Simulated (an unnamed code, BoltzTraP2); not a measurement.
# LaCuS2 (invented, alpha-NaFeO2 type): band edges, effective masses and transport, part 2 of 4

How do electrons and holes move in LaCuS2 (invented, alpha-NaFeO2 type)? Find the band edges, their curvature and the transport coefficients against doping.

unnamed code; DFT PBE, scalar-relativistic, plane waves, PAW.

So far, gap on the ground-state mesh (eV): step 2 (a first look on a coarse mesh) 1.14; step 3 (relaxing cell and atoms) 1.56; step 4 (relaxing cell and atoms, k-mesh 9×9×9, smearing width 0.02 eV) 1.55. The relaxed cell has a = 4.147, c = 17.010 Å (conventional setting).

**6. Band mesh and path**

Transport needs the bands over the whole zone. They are solved at fixed density on 18×18×18 points, with empty bands.

File input.yaml:

```yaml
crystal:
  lattice:
    - [2.0734919136, 1.1971309651, 5.6700580961]
    - [-2.0734919136, 1.1971309651, 5.6700580961]
    - [0.0, -2.3942623783, 5.6700580015]
  atoms:
    - { symbol: Cu, position: [1.0, 0.0, 0.0] }
    - { symbol: La, position: [0.5, 0.5, 0.5] }
    - { symbol: S, position: [0.2596274922, 0.2596274922, 0.2596274922] }
    - { symbol: S, position: [0.7403725078, 0.7403725078, 0.7403725078] }
kpoints:
  mp_grid: { grid: [9, 9, 9] }
  band_path:
    path:
      - [[0.0, 0.0, 0.0], [0.5, 0.5, 0.5], [0.8036155, 0.1963845, 0.5]]
      - [[0.5, -0.1963845, 0.1963845], [0.5, 0.0, 0.0], [0.0, 0.0, 0.0], [0.34819225, -0.34819225, 0.0]]
      - [[0.65180775, 0.0, 0.34819225], [0.5, 0.0, 0.5], [0.0, 0.0, 0.0]]
    npoints: 8
hamiltonian:
  xc: pbe
scf:
  occupations: { method: gaussian, width: 0.01 }
  n_extra_bands: 10
output:
  eigenvalues: true
  boltztrap: { nscf_kmesh: [18, 18, 18] }
checkpoint:
  read: start.run
  write: ck
  compress: false
  write_wavefunctions: false
  write_every: 100000
```

Command:

```sh
$ dft run input.yaml --threads 2 --pin off --max-ram 5120MiB --backend cpu --events-out ev --progress --plain --runs-dir out
```

Numbers of over 12 decimals in the logs are rounded to 6 here.

Output:

```text
Warning: checkpoint.read: basis.xc_grid differs: saved 2, current 1 (points along each axis for each point of the dense box; where the key is left out runs that use forces, runs that use the stress, dielectric runs by a finite field, finite-displacement phonons, runs of phonons.displacement_patterns under a GGA or a meta-GGA, phonons by method: dfpt, dielectric runs by the response, runs on support functions, runs on [...]
[...]
Crystal: 4 atoms, lattice volume = 84.447 Å³
Basis set: ecut = 420 eV, 1639 PW (Γ), FFT grids on a1−a3, a2−a3, a3
Bands: 31, of which v1, the nominal top of the filled ones, is band 21 counted from 1 (20 counted from 0)
Symmetry: 12 space group operations
[...]
k-points: 85 of 729
[...]
SCF iter   2: F=-14684.284552 eV  HF=-14684.284552 eV  |F-HF|=6.26e-10  |Δ(HF+E_count)|=   2.22e-8  Δρ=9.53e-7  dr2=5.40e-10  ethr=1.98e-12  ⟨swp⟩=5.0  Hψ=9424  notcnv=0
SCF 1 converged in 2 iterations: F = -14684.284552 eV  dr2 = 5.40e-10
[...]
NSCF: frozen V_eff on 59 k-points
[...]
SCF converged after 2 iterations
Free energy (F): -14684.284552 eV
[...]
Internal energy: -14684.284552 eV  (E = F + TS)
E sigma→0 (E₀):  -14684.284552 eV
Fermi energy:    10.524073 eV
[...]
--- Band table (eV; the first three rows and the last of 85) ---
  k-point 0: bands = [... 17 lower, 8.5541, 8.9551, 9.0401, 9.0401, 11.7809, 12.1189, 12.3989, 12.3989, ... 6 higher]
  k-point 1: bands = [... 17 lower, 8.5351, 8.6968, 9.1160, 9.4583, 11.8126, 12.1573, 12.3234, 12.4691, ... 6 higher]
  k-point 2: bands = [... 17 lower, 8.5859, 8.6962, 9.3171, 9.4453, 11.6411, 12.1032, 12.3097, 12.6061, ... 6 higher]
  k-point 84: bands = [... 17 lower, 8.4312, 8.5780, 9.4077, 9.5098, 11.7086, 11.9202, 12.2871, 12.4856, ... 6 higher]
```

Elapsed: 30 s, on 2 threads of Arm Neoverse V1, shared host; peak memory 0.88 GiB; 58 s of CPU time.

Numbers from this step:

```
free energy : -14684.2846 eV
```

Electronic bands along the path, in eV, zero at the Fermi level of the run; v1 is the highest filled band, c1 the lowest empty one:

```
     point     v4     v3     v2     v1    c1    c2    c3    c4
         Γ  -1.97  -1.57  -1.48  -1.48  1.26  1.59  1.88  1.88
   halfway  -2.16  -2.01  -1.10  -1.10  1.47  1.79  1.79  1.81
         T  -2.13  -2.06  -0.83  -0.83  1.20  1.64  1.64  1.71
   halfway  -2.01  -1.86  -1.43  -0.99  1.21  1.39  1.81  1.91
        H2  -1.93  -1.90  -1.07  -0.80  1.36  1.49  1.82  1.94
jump to H0  -1.93  -1.90  -1.07  -0.80  1.36  1.49  1.82  1.94
   halfway  -1.95  -1.89  -1.17  -1.05  1.60  1.62  1.78  1.94
         L  -2.00  -1.98  -0.94  -0.81  1.40  1.76  1.90  1.96
   halfway  -1.94  -1.83  -1.15  -1.14  1.13  1.56  1.80  2.07
         Γ  -1.97  -1.57  -1.48  -1.48  1.26  1.59  1.88  1.88
   halfway  -1.90  -1.82  -1.29  -1.05  1.28  1.48  1.95  1.98
        S0  -1.91  -1.90  -1.15  -0.83  1.38  1.60  1.74  1.96
jump to S2  -1.91  -1.90  -1.15  -0.83  1.38  1.60  1.74  1.96
   halfway  -1.96  -1.95  -1.10  -0.93  0.96  1.66  1.81  2.00
         F  -2.01  -1.99  -1.31  -1.15  0.75  1.73  1.85  1.98
   halfway  -1.99  -1.87  -0.90  -0.84  0.94  1.77  1.87  1.95
         Γ  -1.97  -1.57  -1.48  -1.48  1.26  1.59  1.88  1.88
```

On this path the gap is indirect, 1.49 eV, with the valence top between T and H2 and the conduction bottom at F. The least direct gap is 1.78 eV.

**7. Search between mesh points**

An extremum need not lie on a mesh point. Small steps around each candidate give slope and curvature, and a Newton step moves towards the true extremum.

input.yaml, the sections that differ from step 6:

```yaml
kpoints:
  mp_grid: { grid: [9, 9, 9] }
output:
  eigenvalues: true
  eigenstates:
    kpoints:
      - [0.222222222, 0.222222222, 0.444444444]
      - [0.238613283, 0.205831162, 0.444444444]
      - [0.231685604, 0.231685604, 0.425517677]
      - [0.267044324, 0.267044324, 0.489266545]
      - [0.240504074, 0.217323614, 0.431061199]
      - [0.227120831, 0.203940371, 0.45782769]
      - [0.265506464, 0.242326004, 0.476138456]
      - [0.20211844, 0.178937981, 0.412750433]
      [... 49 more points cut here ...]
# crystal, hamiltonian, scf, checkpoint: as in step 6
```

Output:

```text
[...]
Crystal: 4 atoms, lattice volume = 84.447 Å³
Basis set: ecut = 420 eV, 1639 PW (Γ), FFT grids on a1−a3, a2−a3, a3
Bands: 31, of which v1, the nominal top of the filled ones, is band 21 counted from 1 (20 counted from 0)
Symmetry: 12 space group operations
[...]
k-points: 85 of 729
[...]
SCF iter   2: F=-14684.284552 eV  HF=-14684.284552 eV  |F-HF|=6.26e-10  |Δ(HF+E_count)|=   2.22e-8  Δρ=9.53e-7  dr2=5.40e-10  ethr=1.98e-12  ⟨swp⟩=5.0  Hψ=9424  notcnv=0
SCF 1 converged in 2 iterations: F = -14684.284552 eV  dr2 = 5.40e-10
[...]
SCF converged after 2 iterations
Free energy (F): -14684.284552 eV
[...]
Internal energy: -14684.284552 eV  (E = F + TS)
E sigma→0 (E₀):  -14684.284552 eV
Fermi energy:    10.524073 eV
[...]
--- Band table (eV; the first three rows and the last of 85) ---
  k-point 0: bands = [... 17 lower, 8.5541, 8.9551, 9.0401, 9.0401, 11.7809, 12.1189, 12.3989, 12.3989, ... 6 higher]
  k-point 1: bands = [... 17 lower, 8.5351, 8.6968, 9.1160, 9.4583, 11.8126, 12.1573, 12.3234, 12.4691, ... 6 higher]
  k-point 2: bands = [... 17 lower, 8.5859, 8.6962, 9.3171, 9.4453, 11.6411, 12.1032, 12.3097, 12.6061, ... 6 higher]
  k-point 84: bands = [... 17 lower, 8.4312, 8.5780, 9.4077, 9.5098, 11.7086, 11.9202, 12.2871, 12.4856, ... 6 higher]
```

It took 7 s on 2 threads; peak memory 0.47 GiB.

**8. Search between mesh points**

input.yaml, the sections that differ from step 7:

```yaml
output:
  eigenvalues: true
  eigenstates:
    kpoints:
      - [0.238154269, 0.238154269, 0.437696004]
      - [0.243617955, 0.232690582, 0.437696004]
      - [0.241308729, 0.241308729, 0.431387082]
      - [0.253094969, 0.253094969, 0.452636704]
      - [0.244248219, 0.236521399, 0.433234922]
      - [0.239787138, 0.232060318, 0.442157086]
      - [0.252582349, 0.244855529, 0.448260674]
      - [0.231453008, 0.223726188, 0.427131334]
      [... 49 more points cut here ...]
# crystal, kpoints, hamiltonian, scf, checkpoint: as in step 7
```

Output:

```text
[...]
Crystal: 4 atoms, lattice volume = 84.447 Å³
Basis set: ecut = 420 eV, 1639 PW (Γ), FFT grids on a1−a3, a2−a3, a3
Bands: 31, of which v1, the nominal top of the filled ones, is band 21 counted from 1 (20 counted from 0)
Symmetry: 12 space group operations
[...]
k-points: 85 of 729
[...]
--- Band table (eV; the first three rows and the last of 85) ---
  k-point 0: bands = [... 17 lower, 8.5541, 8.9551, 9.0401, 9.0401, 11.7809, 12.1189, 12.3989, 12.3989, ... 6 higher]
  k-point 1: bands = [... 17 lower, 8.5351, 8.6968, 9.1160, 9.4583, 11.8126, 12.1573, 12.3234, 12.4691, ... 6 higher]
  k-point 2: bands = [... 17 lower, 8.5859, 8.6962, 9.3171, 9.4453, 11.6411, 12.1032, 12.3097, 12.6061, ... 6 higher]
  k-point 84: bands = [... 17 lower, 8.4312, 8.5780, 9.4077, 9.5098, 11.7086, 11.9202, 12.2871, 12.4856, ... 6 higher]
[key lines of the parts left out:]
SCF converged after 2 iterations
Free energy (F): -14684.284552 eV
Fermi energy:    10.524073 eV
```

Run time: 7 s. Hardware: 2 threads; peak memory 0.47 GiB.

**9. Curvature at the band edges**

The curvature is taken from levels at small steps around each extremum, in 13 directions and at two step lengths.

input.yaml, the sections that differ from step 8:

```yaml
output:
  eigenvalues: true
  eigenstates:
    kpoints:
      - [0.0, -0.5, -0.5]
      - [0.002640052, -0.502640052, -0.5]
      - [0.001524234, -0.498475766, -0.50304847]
      - [0.007219342, -0.492780658, -0.492780658]
      - [0.002944595, -0.500789002, -0.502155593]
      - [0.000789002, -0.502944595, -0.497844407]
      - [0.006971644, -0.496761953, -0.494895154]
      - [-0.003238047, -0.506971644, -0.505104846]
      [... 257 more points cut here ...]
# crystal, kpoints, hamiltonian, scf, checkpoint: as in step 8
```

Output:

```text
[...]
Crystal: 4 atoms, lattice volume = 84.447 Å³
Basis set: ecut = 420 eV, 1639 PW (Γ), FFT grids on a1−a3, a2−a3, a3
Bands: 31, of which v1, the nominal top of the filled ones, is band 21 counted from 1 (20 counted from 0)
Symmetry: 12 space group operations
[...]
k-points: 85 of 729
[...]
SCF iter   2: F=-14684.284552 eV  HF=-14684.284552 eV  |F-HF|=6.26e-10  |Δ(HF+E_count)|=   2.22e-8  Δρ=9.53e-7  dr2=5.40e-10  ethr=1.98e-12  ⟨swp⟩=5.0  Hψ=9424  notcnv=0
SCF 1 converged in 2 iterations: F = -14684.284552 eV  dr2 = 5.40e-10
[...]
SCF converged after 2 iterations
Free energy (F): -14684.284552 eV
[...]
Internal energy: -14684.284552 eV  (E = F + TS)
E sigma→0 (E₀):  -14684.284552 eV
Fermi energy:    10.524073 eV
[...]
--- Band table (eV; the first three rows and the last of 85) ---
  k-point 0: bands = [... 17 lower, 8.5541, 8.9551, 9.0401, 9.0401, 11.7809, 12.1189, 12.3989, 12.3989, ... 6 higher]
  k-point 1: bands = [... 17 lower, 8.5351, 8.6968, 9.1160, 9.4583, 11.8126, 12.1573, 12.3234, 12.4691, ... 6 higher]
  k-point 2: bands = [... 17 lower, 8.5859, 8.6962, 9.3171, 9.4453, 11.6411, 12.1032, 12.3097, 12.6061, ... 6 higher]
  k-point 84: bands = [... 17 lower, 8.4312, 8.5780, 9.4077, 9.5098, 11.7086, 11.9202, 12.2871, 12.4856, ... 6 higher]
```

It took 16 s on 2 threads; peak memory 0.58 GiB.

Numbers from this step:

| Item | Value |
| --- | --- |
| gap | 1.487 eV |
| least direct gap at the extrema | 1.895 eV |

Principal masses from central differences at 0.008 and 0.03 1/Å; none where several bands meet, where no mass tensor could be fitted or where the gap at the point is too small for a parabola; further search points (duplicates, points on the flank of a listed extremum, points without a mass tensor) are left out. Band extrema:

```
      band             point      k1      k2       k3  valleys in the zone  degeneracy  E - E_VBM (eV)  direct gap there (eV)  m1 (m_e)  m2 (m_e)  m3 (m_e)  DOS mass of one valley (m_e)  conductivity mass (m_e)  non-parabolicity (1/eV)
conduction                 F       0    -0.5     -0.5                    3           1           1.487                  1.895       0.7     0.834      2.44                          1.12                    0.988                        -
conduction  (0.24,0.24,0.44)  0.2362  0.2362   0.4367                    6           1           1.773                  2.408     0.454     0.471      1.29                         0.652                    0.588                        -
conduction                 Γ       0       0        0                    1           1           1.996                  2.741     0.276     0.276     0.316                         0.289                    0.289                        -
   valence   (0.25,0.5,0.75)  0.2462    -0.5  -0.2462                    6           1               0                  1.971      0.32      1.44      1.94                         0.965                    0.693                        -
```

Cartesian directions of the cell. Directional masses, by row:

```
      band             point  branch from the edge  offset from the edge (eV)  m along 100 (m_e)  m along 010 (m_e)  m along 001 (m_e)  m along 110 (m_e)  m along 101 (m_e)  m along 011 (m_e)  m along 111 (m_e)
conduction                 F                     1                          0               1.32               0.95              0.814               1.53               1.56               1.07               2.11
conduction  (0.24,0.24,0.44)                     1                          0               0.47              0.454               1.29              0.463              0.693              0.664              0.581
conduction                 Γ                     1                          0              0.276              0.276              0.316              0.276              0.295              0.295              0.289
   valence   (0.25,0.5,0.75)                     1                          0              0.515              0.901              0.778               1.23               1.72              0.557                1.5
```

The refined gap is 1.487 eV, 66 meV under the value on the ground-state mesh, which misses an extremum. Spin–orbit coupling is left out, and with these heavy atoms it can move the edges and change the masses.

(Part 2 of 4 ends here.)

[Launcher and loader lines and one remark on files are left out of these logs.]

[Logs are printed without paths, hosts, clocks, repeated set-up lines and the standing remarks that a program may print on its own settings, such as how far it seeks lower states.]

[Hosts, paths, dates, database ids (printed as entryN), source tags and the programs' standing remarks are cut or masked in the printed files.]
